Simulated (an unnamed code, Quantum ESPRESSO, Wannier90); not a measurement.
# Ballistic channels from Wannier functions: zigzag Be chain, bond 2.15 Å, width 0.8 Å, part 2 of 5

Wanted: localised orbitals and the quantum conductance of this wire: zigzag Be chain, bond 2.15 Å, width 0.8 Å.

Quantum ESPRESSO 7.5 and Wannier90 3.1.0; plane-wave DFT, PBE, GBRV ultrasoft pseudopotentials; cross-check by the unnamed code with PAW datasets.

So far. Step 2 (Self-consistent run): The run needed 10 iterations to bring the estimated error under 1e-07 Ry; the largest force on any atom, held or free, is 0.94 eV/Å.

## (4) Neighbour list from wannier90 -pp

Level of this step: maximally localised Wannier functions and ballistic conductance; plane-wave DFT, PBE, GBRV ultrasoft pseudopotentials (Wannier90).

The .win file sets projections and windows: states in the frozen window are kept exactly, the outer window gives room to disentangle.

The input, wan.win:

```
num_wann = 8
num_bands = 18
num_iter = 200
num_print_cycles = 20
conv_tol = 1e-8
conv_window = 5
guiding_centres = true
dis_num_iter = 1500
dis_conv_tol = 1e-8
dis_win_min = -13.8424
dis_win_max = 6.1576
dis_froz_max = -1.3424
search_shells = 120
fermi_energy = -2.8424

transport = true
transport_mode = bulk
one_dim_axis = z
dist_cutoff = 19.86
dist_cutoff_mode = one_dim
tran_win_min = -4.0
tran_win_max = 2.0
tran_energy_step = 0.02

bands_plot = true
bands_num_points = 96
begin kpoint_path
G 0.0 0.0 0.0 Z 0.0 0.0 0.5
end kpoint_path

begin projections
Be:s;p
end projections

begin unit_cell_cart
ang
  9.0000000000 0.0000000000 0.0000000000
  0.0000000000 8.0000000000 0.0000000000
  0.0000000000 0.0000000000 3.9912404087
end unit_cell_cart

begin atoms_frac
  Be -0.0444444444 0.0000000000 0.0000000000
  Be 0.0444444444 0.0000000000 0.5000000000
end atoms_frac

mp_grid = 1 1 10
begin kpoints
  0.0 0.0 0.0000000000
  0.0 0.0 0.1000000000
  0.0 0.0 0.2000000000
  0.0 0.0 0.3000000000
  0.0 0.0 0.4000000000
  0.0 0.0 0.5000000000
  0.0 0.0 0.6000000000
  0.0 0.0 0.7000000000
  0.0 0.0 0.8000000000
  0.0 0.0 0.9000000000
end kpoints
```

Started as:

```
$ OMP_NUM_THREADS=1 wannier90.x -pp wan > wan.pp.log
```

What it wrote:

```text
+---------------------------------------------------+
             |                                                   |
             |                   WANNIER90                       |
             |                                                   |
             +---------------------------------------------------+
             |                                                   |
             |        Welcome to the Maximally-Localized         |
             |        Generalized Wannier Functions code         |
             |                             |
             |                                                   |
             |                                                   |
             |  Wannier90 Developer Group:                       |
             |    Giovanni Pizzi    (EPFL)                       |
             |    Valerio Vitale    (Cambridge)                  |
             |    David Vanderbilt  (Rutgers University)         |
             |    Nicola Marzari    (EPFL)                       |
             |    Ivo Souza         (Universidad del Pais Vasco) |
             |    Arash A. Mostofi  (Imperial College London)    |
             |    Jonathan R. Yates (University of Oxford)       |
             |                                                   |
             |  For the full list of Wannier90 3.x authors,      |
             |  please check the code documentation and the      |
             |  README on the GitHub page of the code            |
             |                                                   |
             |                                                   |
             |  Please cite                                      |
             |                                                   |
             |  [ref] "Wannier90 as a community code:            |
             |        new features and applications",            |
             |        G. Pizzi et al., J. Phys. Cond. Matt. 32,  |
             |        165902 (2020).                             |
             |            |
             |                                                   |
             |  in any publications arising from the use of      |
             |  this code. For the method please cite            |
             |                                                   |
             |  [ref] "Maximally Localized Generalised Wannier   |
             |         Functions for Composite Energy Bands"     |
             |         N. Marzari and D. Vanderbilt              |
             |         Phys. Rev. B 56 12847 (1997)              |
             |                                                   |
             |  [ref] "Maximally Localized Wannier Functions     |
             |         for Entangled Energy Bands"               |
             |         I. Souza, N. Marzari and D. Vanderbilt    |
             |         Phys. Rev. B 65 035109 (2001)             |
             |                                                   |
             |                                                   |
             | Copyright (c) 1996-2020                           |
             |        The Wannier90 Developer Group and          |
             |        individual contributors                    |
             |                                                   |
             |      Release: 3.1.0        5th March    2020      |
             |                                                   |
             | This program is free software; you can            |
             | redistribute it and/or modify it under the terms  |
             | of the GNU General Public License as published by |
             | the Free Software Foundation; either version 2 of |
             | the License, or (at your option) any later version|
             |                                                   |
             | This program is distributed in the hope that it   |
             | will be useful, but WITHOUT ANY WARRANTY; without |
             | even the implied warranty of MERCHANTABILITY or   |
             | FITNESS FOR A PARTICULAR PURPOSE. See the GNU     |
             | General Public License for more details.          |
             |                                                   |
             | You should have received a copy of the GNU General|
             | Public License along with this program; if not,   |
             | write to the Free Software Foundation, Inc.,      |
             | 675 Mass Ave, Cambridge, MA 02139, USA.           |
             |                                                   |
             +---------------------------------------------------+
[date or host left out]
             +---------------------------------------------------+

 ******************************************************************************
 * -> Using CODATA 2006 constant values                                       *
 *    (                      *
 * -> Using Bohr value from CODATA                                            *
 ******************************************************************************

 Running in serial (with parallel executable)

                                    ------
                                    SYSTEM
                                    ------

                              Lattice Vectors (Ang)
                    a_1     9.000000   0.000000   0.000000
                    a_2     0.000000   8.000000   0.000000
                    a_3     0.000000   0.000000   3.991240

                   Unit Cell Volume:     287.36931  (Ang^3)

                        Reciprocal-Space Vectors (Ang^-1)
                    b_1     0.698132   0.000000   0.000000
                    b_2     0.000000   0.785398   0.000000
                    b_3     0.000000   0.000000   1.574244

 *----------------------------------------------------------------------------*
 |   Site       Fractional Coordinate          Cartesian Coordinate (Ang)     |
 +----------------------------------------------------------------------------+
 | Be   1  -0.04444   0.00000   0.00000   |   -0.40000   0.00000   0.00000    |
 | Be   2   0.04444   0.00000   0.50000   |    0.40000   0.00000   1.99562    |
 *----------------------------------------------------------------------------*
                                ------------
                                K-POINT GRID
                                ------------

             Grid size =  1 x  1 x 10      Total points =   10

 *---------------------------------- MAIN ------------------------------------*
 |  Number of Wannier Functions               :                 8             |
[...]
|  Iterations before starting guiding centres:                 0             |
 |  Iterations between using guiding centres  :                 1             |
 *----------------------------------------------------------------------------*
 *------------------------------- DISENTANGLE --------------------------------*
 |  Using band disentanglement                :                 T             |
 |  Total number of iterations                :              1500             |
 |  Mixing ratio                              :             0.500             |
 |  Convergence tolerence                     :         1.000E-08             |
 |  Convergence window                        :                 3             |
 *----------------------------------------------------------------------------*
 *-------------------------------- PLOTTING ----------------------------------*
 |  Plotting interpolated bandstructure       :                 T             |
 |   Number of K-path sections                :                 1             |
 |   Divisions along first K-path section     :                96             |
 |   Output format                            :           gnuplot             |
 |   Output mode                              :               s-k             |
 *----------------------------------------------------------------------------*
 |   K-space path sections:                                                   |
 |    From: G       0.000  0.000  0.000     To: Z       0.000  0.000  0.500   |
 *----------------------------------------------------------------------------*
 *------------------------------- TRANSPORT ----------------------------------*
 |  Transport mode                            :              bulk             |
 |   Hamiltonian from external files          :                 F             |
 |   System extended in                       :                 z             |
 |   Centre of the unit cell to which WF are translated (fract. coords):      |
 |                                       0.000000,    0.000000,    0.000000   |
 |  Fermi energy (eV)                         :            -2.842             |
 *----------------------------------------------------------------------------*

 *---------------------------------- K-MESH ----------------------------------*
 +----------------------------------------------------------------------------+
 |                    Distance to Nearest-Neighbour Shells                    |
 |                    ------------------------------------                    |
 |          Shell             Distance (Ang^-1)          Multiplicity         |
 |          -----             -----------------          ------------         |
 |             1                   0.157424                      2            |
 |             2                   0.314849                      2            |
 |             3                   0.472273                      2            |
 |             4                   0.629698                      2            |
 |             5                   0.698132                      2            |
 |             6                   0.715661                      4            |
 |             7                   0.765844                      4            |
 |             8                   0.785398                      2            |
 |             9                   0.787122                      2            |
 |            10                   0.801020                      4            |
 |            11                   0.842870                      4            |
 |            12                   0.846156                      4            |
 |            13                   0.916456                      4            |
 |            14                   0.940163                      4            |
 |            15                   0.944546                      2            |
 |            16                   1.006662                      4            |
[...]
|           113                   2.246029                      8            |
 |           114                   2.258865                      8            |
 |           115                   2.286128                      8            |
 |           116                   2.297533                      4            |
 |           117                   2.300537                      8            |
 |           118                   2.304153                      8            |
 |           119                   2.311870                      4            |
 |           120                   2.323760                      8            |
 +----------------------------------------------------------------------------+
 | The b-vectors are chosen automatically                                     |
 | SVD found small singular value, Rejecting this shell and trying the next   |
 | SVD found small singular value, Rejecting this shell and trying the next   |
 | The following shells are used:   1,  5,  8                                 |
 +----------------------------------------------------------------------------+
 |                        Shell   # Nearest-Neighbours                        |
 |                        -----   --------------------                        |
 |                          1               2                                 |
 |                          5               2                                 |
 |                          8               2                                 |
 +----------------------------------------------------------------------------+
 | Completeness relation is fully satisfied [Eq. (B1), PRB 56, 12847 (1997)]  |
 +----------------------------------------------------------------------------+
 |                  b_k Vectors (Ang^-1) and Weights (Ang^2)                  |
 |                  ----------------------------------------                  |
 |            No.         b_k(x)      b_k(y)      b_k(z)        w_b           |
 |            ---        --------------------------------     --------        |
 |             1         0.000000    0.000000    0.157424    20.175581        |
 |             2         0.000000    0.000000   -0.157424    20.175581        |
 |             3         0.698132    0.000000    0.000000     1.025877        |
 |             4        -0.698132    0.000000    0.000000     1.025877        |
 |             5         0.000000    0.785398    0.000000     0.810569        |
 |             6         0.000000   -0.785398    0.000000     0.810569        |
 +----------------------------------------------------------------------------+
 |                           b_k Directions (Ang^-1)                          |
 |                           -----------------------                          |
 |            No.           x           y           z                         |
 |            ---        --------------------------------                     |
 |             1         0.000000    0.000000    0.157424                     |
 |             2         0.698132    0.000000    0.000000                     |
 |             3         0.000000    0.785398    0.000000                     |
 +----------------------------------------------------------------------------+

 *============================================================================*

 Starting a new Wannier90 calculation ...

 Exiting... wan.nnkp written.
```

## (5) Overlaps and projections

pw2wannier90.x computes the overlaps between neighbouring k-points and the projections.

The input, wan.p2w.in:

```
&inputpp
  prefix = 'nscf'
  outdir = './out'
  seedname = 'wan'
  write_mmn = .true.
  write_amn = .true.
  write_unk = .false.
/
```

Started as:

```
$ OMP_NUM_THREADS=1 mpirun -n 2 pw2wannier90.x -in wan.p2w.in > wan.p2w.out
```

What it wrote:

```text
[banner, memory and clock lines left out]
Program PW2WANNIER v.7.5 starts

          URL

     Reading nscf_save data

     ./out/nscf.save/

     IMPORTANT: XC functional enforced from input :
     Exchange-correlation= PBE
                           (   1   4   3   4   0   0   0)
     Any further DFT definition will be discarded
     Please, verify this is what you really want

     negative rho (up, down):  3.374E-03 0.000E+00
     Reading collected, re-writing distributed wavefunctions

      Spin CASE ( default = unpolarized )

  Wannier mode is: standalone

  -----------------
  *** Reading nnkp
  -----------------

  Checking info from wannier.nnkp file

  - Real lattice is ok
  - Reciprocal lattice is ok
  - K-points are ok
  - Number of wannier functions is ok (  8)
  - All guiding functions are given

  Projections:
   -0.044440    0.000000    0.000000  0  1  1    1.000000
   -0.044440    0.000000    0.000000  1  1  1    1.000000
   -0.044440    0.000000    0.000000  1  2  1    1.000000
   -0.044440    0.000000    0.000000  1  3  1    1.000000
    0.044440    0.000000    0.221736  0  1  1    1.000000
    0.044440    0.000000    0.221736  1  1  1    1.000000
    0.044440    0.000000    0.221736  1  2  1    1.000000
    0.044440    0.000000    0.221736  1  3  1    1.000000

  Reading data about k-point neighbours

  All neighbours are found

  Opening pp-files

  *** Compute  A projections

  Number of local k points =       10
       1       2       3       4       5       6       7       8       9      10
  AMN calculated

  ---------------
  *** Compute  M
  ---------------

  Number of local k points =       10
       1       2       3       4       5       6       7       8       9      10
  MMN calculated

  *** Orbital terms are not computed

  *** SHC terms are not computed

  ----------------
  *** Write bands
  ----------------

  *** Plot info is not printed

  *** Parity info is not printed

  ------------
  *** Stop pp
  ------------

     Internal routines:
```

[end of part 2 of 5]

[Logs are printed without paths, hosts, clocks, repeated set-up lines and the standing remarks that a program may print on its own settings, such as how far it seeks lower states.]

[Hosts, paths, dates, database ids (printed as entryN), source tags and the programs' standing remarks are cut or masked in the printed files.]

[Maps of the electrostatic potential energy from the unnamed code leave out the sawtooth potential of an applied field or a dipole correction, so their vacuum need not be flat; planar profiles and work functions include it.]
